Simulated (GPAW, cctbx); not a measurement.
# How far are the atoms of CaSi2 from free atoms?

Aim: compute the bonding part of the density of CaSi2, find which reflections carry it, and see how it biases an ordinary refinement.

The structure was built from the CdI2 structure type, with a starting volume within about 10 % of a database entry's, and then relaxed; it need not be the stable form. All numbers below are calculated.

## Step 1: Find the equilibrium geometry

The density hangs on the geometry, so cell and atoms are relaxed first, with the symmetry held. The cutoff is set higher than for the density because stress converges slowly with plane waves.

Settings: GPAW 26.7.0, PBE, 570 eV, 6×6×4 k-points (along the axes of the calculation cell), Fermi–Dirac width 0.1 eV, BFGS to 0.03 eV/Å.

```text
cell
1.0
     3.607255806    0.000000000    0.000000000
    -1.803627903    3.123975166    0.000000000
     0.000000000    0.000000000    5.739027939
Ca Si
1 2
Direct
0.000000000 0.000000000 0.000000000
0.333333333 0.666666667 0.250000000
0.666666667 0.333333333 0.750000000
```

```console
$ OMP_NUM_THREADS=1 gpaw python run.py > gpaw.log
```

```text
BFGS:    0       -7.634959        3.919154
BFGS:    1       -8.299344        3.628065
BFGS:    2       -9.620349        3.127413
BFGS:    3      -10.543309        2.840513
...
BFGS:   16      -13.911531        0.262233
BFGS:   17      -13.920929        0.106743
BFGS:   18      -13.923031        0.021563
cell  3.9043 3.9043 4.9201  90.00 90.00 120.00
volume 64.951 A^3, largest force 0.025 eV/A, largest stress 0.11 GPa
```

The cell moved far, while the k-mesh and basis were chosen for the start, so the final shape may be somewhat biased.

After 18 steps the volume has changed by +0.4 % and the energy by -6.288 eV; the largest stress left is 0.11 GPa. It took 10 min on 1 core of Intel(R) Xeon(R) Processor @ 2.80GHz (Skylake/Cascade Lake) (shared host), peak memory 0.28 GiB.

Relaxed structure: P-3m1 (no. 164), a = 3.9043 Å, b = 3.9043 Å, c = 4.9201 Å, α = 90.00°, β = 90.00°, γ = 120.00°.

| atom | mult. | x | y | z |
| --- | --- | --- | --- | --- |
| Ca1 | 1 | 0 | 0 | 0 |
| Si1 | 2 | 1/3 | 2/3 | 0.4151 |

## Step 2: Density and charge transfer

X-rays see the whole electron density, so the PAW density is rebuilt with its core regions. Subtracting spherical free atoms from the same code cancels the cores and leaves the deformation density Δρ, the part due to bonding.

Settings: PBE, 450 eV, 7×7×5 k-points (along the axes of the calculation cell), Fermi–Dirac width 0.1 eV; primitive cell of 3 atoms.

```console
$ OMP_NUM_THREADS=1 gpaw python run.py > gpaw.log
```

```text
|iter:   1|       0s |  -13.808397 | +0.14 |       |
|iter:   2|       1s |  -13.928757 | -1.08 | -1.11 |
|iter:   3|       3s |  -13.943357 | -2.47 | -1.16 |
...
|iter:   8|      11s |  -13.919232c| -5.58 | -3.33 |
|iter:   9|      13s |  -13.919237c| -6.45 | -4.04c|
|iter:  10|      14s |  -13.919236c| -7.79c| -4.44c|
```

```text
grid (40, 40, 50)  electrons 48.000  moved by bonding 0.641 e
deformation density beyond 0.5 A of the nuclei: max 0.126, min -0.093 e/A^3
atom        x       y       z   Voronoi charge  moment
Ca1    0.0000  0.0000  0.0000      0.218       0.00
Si2    0.3333  0.6667  0.4151     -0.109       0.00
Si3    0.6667  0.3333  0.5849     -0.109       0.00
mean inner potential of superposed free atoms 15.373 V
total magnetic moment 0.000 muB
```

Deformation density in a plane through the shortest contact of the Si atom at the origin, in 0.01 e/Å³ (clipped at ±99); x from -1.6 to 4.0 Å, y from 2.4 down to -2.4 Å:

```text
  6  -2   .   .  -5  -2  -1  -2  -3  -2  -2  -2  -2  -2  -2  -1
  4  -5   .   .  -4  -2  -1  -2  -3  -3  -2  -2  -2  -2  -2  -2
  1  -5  -2   4   4   2   0  -2  -2  -2  -1  -1   0   0  -1  -2
  0   1   6  12  10   4   0   0  -1  -1  -1   1   2   1   0  -2
 -1   1   5   8   4  -2  -2   2   2  -2  -4  -1   2   2   1  -1
 -2  -1  -1  -3   .  -5  -2   7   7  -1  -5   .  -2   0   0  -1
 -2  -1  -4  -5   .   .   1  11  11   1   .   .  -5  -4  -1  -2
 -1   0   0  -2   .  -5  -1   7   7  -2  -5   .  -3  -1  -1  -2
 -1   1   2   2  -1  -4  -2   2   2  -2  -2   4   8   5   1  -1
 -2   0   1   2   1  -1  -1  -1   0   0   4  10  12   6   1   0
 -2  -1   0   0  -1  -1  -2  -2  -2   0   2   4   4  -2  -5   1
 -2  -2  -2  -2  -2  -2  -3  -3  -2  -1  -2  -4   .   .  -5   4
 -1  -2  -2  -2  -2  -2  -2  -3  -2  -1  -2  -5   .   .  -2   6
```

Atoms in or within 0.15 Å of the plane: Si (0.0, 0.0), Si (3.2, -2.3), Si (-0.8, 2.3), Si (2.4, 0.0) Å. Dots mark points within about 0.45 Å of a nucleus; large values next to them are atomic features.

Si gains most (-0.11 e) and Ca loses most (+0.22 e), as electronegativity suggests. Such charges fall far short of formal ones, since overlapping free atoms already put density on their neighbours. Along the shortest contact from the Si atom at the map's origin, Si–Si at 2.40 Å, Δρ is +0.13 e/Å³ at the midpoint: a bond charge, the mark of covalency. At the midpoints of other shortest contacts it is +0.01 (Ca–Si, 3.04 Å) e/Å³. Point values carry grid noise of about 0.01 e/Å³. The run needed 10 iterations, 25 s.

## Step 3: Structure factors

The Fourier components of Δρ, added to those of the free atoms, give the static X-ray structure factors; the Mott–Bethe relation turns them into the Fourier components V of the potential that fast electrons feel.

```text
static structure factors of the conventional cell: F in electrons, V (Mott-Bethe) in volts
   h  k  l      d  |F| table  |F| free   |F| DFT   change   |V| free  |V| DFT  change %
   0  0  1  4.9201     3.539     3.519     3.561    0.042     1.004    0.933     -7.1
   1  0  0  3.3812     4.965     4.955     4.826   -0.130     0.843    0.947     12.4
   1  0  1  2.7866    14.673    14.676    14.635   -0.041     2.763    2.786      0.8
   1  0 -1  2.7866    32.447    32.493    32.727    0.234     6.518    6.390     -2.0
   0  0  2  2.4600    23.492    23.509    23.486   -0.023     4.271    4.281      0.2
   1  0  2  1.9893    22.072    22.078    22.040   -0.038     3.464    3.475      0.3
   1  0 -2  1.9893     4.751     4.754     4.516   -0.238     0.905    0.971      7.4
   1  1  0  1.9521    30.351    30.358    30.245   -0.113     4.744    4.775      0.6
   1  1  1  1.8145     2.365     2.355     2.147   -0.208     0.407    0.455     11.9
   2  0  0  1.6906     3.531     3.546     3.788    0.242     0.495    0.446     -9.9
   0  0  3  1.6400    12.083    12.092    11.992   -0.100     1.661    1.680      1.1
   2  0  1  1.5989    25.497    25.489    25.334   -0.155     3.409    3.437      0.8
   2  0 -1  1.5989    11.246    11.256    11.054   -0.202     1.527    1.563      2.4
   1  1  2  1.5292    18.742    18.742    18.665   -0.077     2.437    2.450      0.5
```

The largest X-ray change is +0.24 e on 200, 6.8 % of |F|. For electrons V goes as (Z − F)/g², so a change of F counts against Z − F, which is small at low angle and wherever the atoms' terms cancel: |V| of 100 moves by +12.4 % (0.84 to 0.95 V) against -2.6 % in |F|. The last three rows still change by up to 0.20 e; the table stops while the angles are still low. The tabulated Hartree–Fock atoms differ from the free DFT atoms by up to 0.05 e, so the choice of reference atom matters too.

## Step 4: The functional ladder

The same geometry is run with other functionals, to see whether the bonding signal is larger than the spread between approximations. Free atoms are LDA for LDA and PBE otherwise. Any other changed setting is in the row's label.

```csv
run,ΔF 200 (e),ΔF 1 0 -2 (e),ΔF 1 0 -1 (e),q(Si) (e),moved (e),time
PBE,+0.242,-0.238,+0.234,-0.109,0.641,25 s
LDA,+0.238,-0.225,+0.231,-0.105,0.628,20 s
revPBE,+0.248,-0.255,+0.232,-0.115,0.667,21 s
```

At the base's settings ΔF(200) spans +0.238 to +0.248 e, a spread of 4 % of the PBE value; over the three listed reflections the spread is at most 13 %, so sign and size hold across the functionals. Times are from shared hosts.

## Step 5: What a spherical-atom refinement makes of it

Routine crystallography fits spherical atoms. To see the bias, intensities are simulated from tabulated atoms plus the DFT change ΔF, so that bonding alone can misfit (2196 reflections of the full sphere, merged to the counts below, to 0.5 Å, 1.5 % proportional noise plus counting noise, assumed isotropic U as listed, Δρ smeared by the mean U) and refined with cctbx over different ranges.

| range | data | R1 | GooF | U Ca1 (true 0.0088) | U Si1 (true 0.0098) | largest shift (Å) | Δρ max, min (e/Å³) |
| --- | --- | --- | --- | --- | --- | --- | --- |
| all data | 238 | 0.0057 | 1.59 | 0.0087 | 0.0097 | 0.0001 | 0.13, -0.14 |
| low resolution, d > 0.84 | 58 | 0.0072 | 2.75 | 0.0086 | 0.0094 | 0.0002 | 0.13, -0.08 |
| high order, d < 0.75 | 159 | 0.0049 | 0.90 | 0.0088 | 0.0098 | 0.0001 | 0.06, -0.07 |
| occupancies free, d > 0.7 | 95 | 0.0062 | 2.15 | 0.0087 | 0.0094 | 0.0001 | 0.13, -0.10 |

With all data GooF is 1.59, so the misfit of spherical atoms stands above the noise; the top residual peak lies 1.20 Å from Si and 1.20 Å from Si, between them. No U is off by more than 3 s.u. at low resolution. With Ca1 held at 1 and the scale free, the other occupancies refine to Si1 0.995(0.002), within three s.u. of full.

## Step 6: Answer

Bonding moves 0.64 e in the primitive cell of CaSi2 and changes the structure factors of the conventional cell in the table above by at most 0.24 e (200, 6.8 %), and among reflections above 2 % of the strongest by up to 8.8 % (111). The shortest bond, Si–Si, has Δρ = +0.13 e/Å³ at its midpoint, a covalent bond charge. At the base's settings ΔF(200) spans +0.238 to +0.248 e, a spread of 4 % of the PBE value; over the three listed reflections the spread is at most 13 %, so sign and size hold across the functionals. With all data GooF is 1.59, so the misfit of spherical atoms stands above the noise. Limits: static density, frozen cores, no spin–orbit coupling.

[Outputs are excerpts: Python notices, other lines and further rows are left out; steps that failed or that the build refused (PBEsol, TPSS) are not shown.]

[Logs are printed without paths, hosts, clocks, repeated set-up lines and the standing remarks that a program may print on its own settings, such as how far it seeks lower states.]
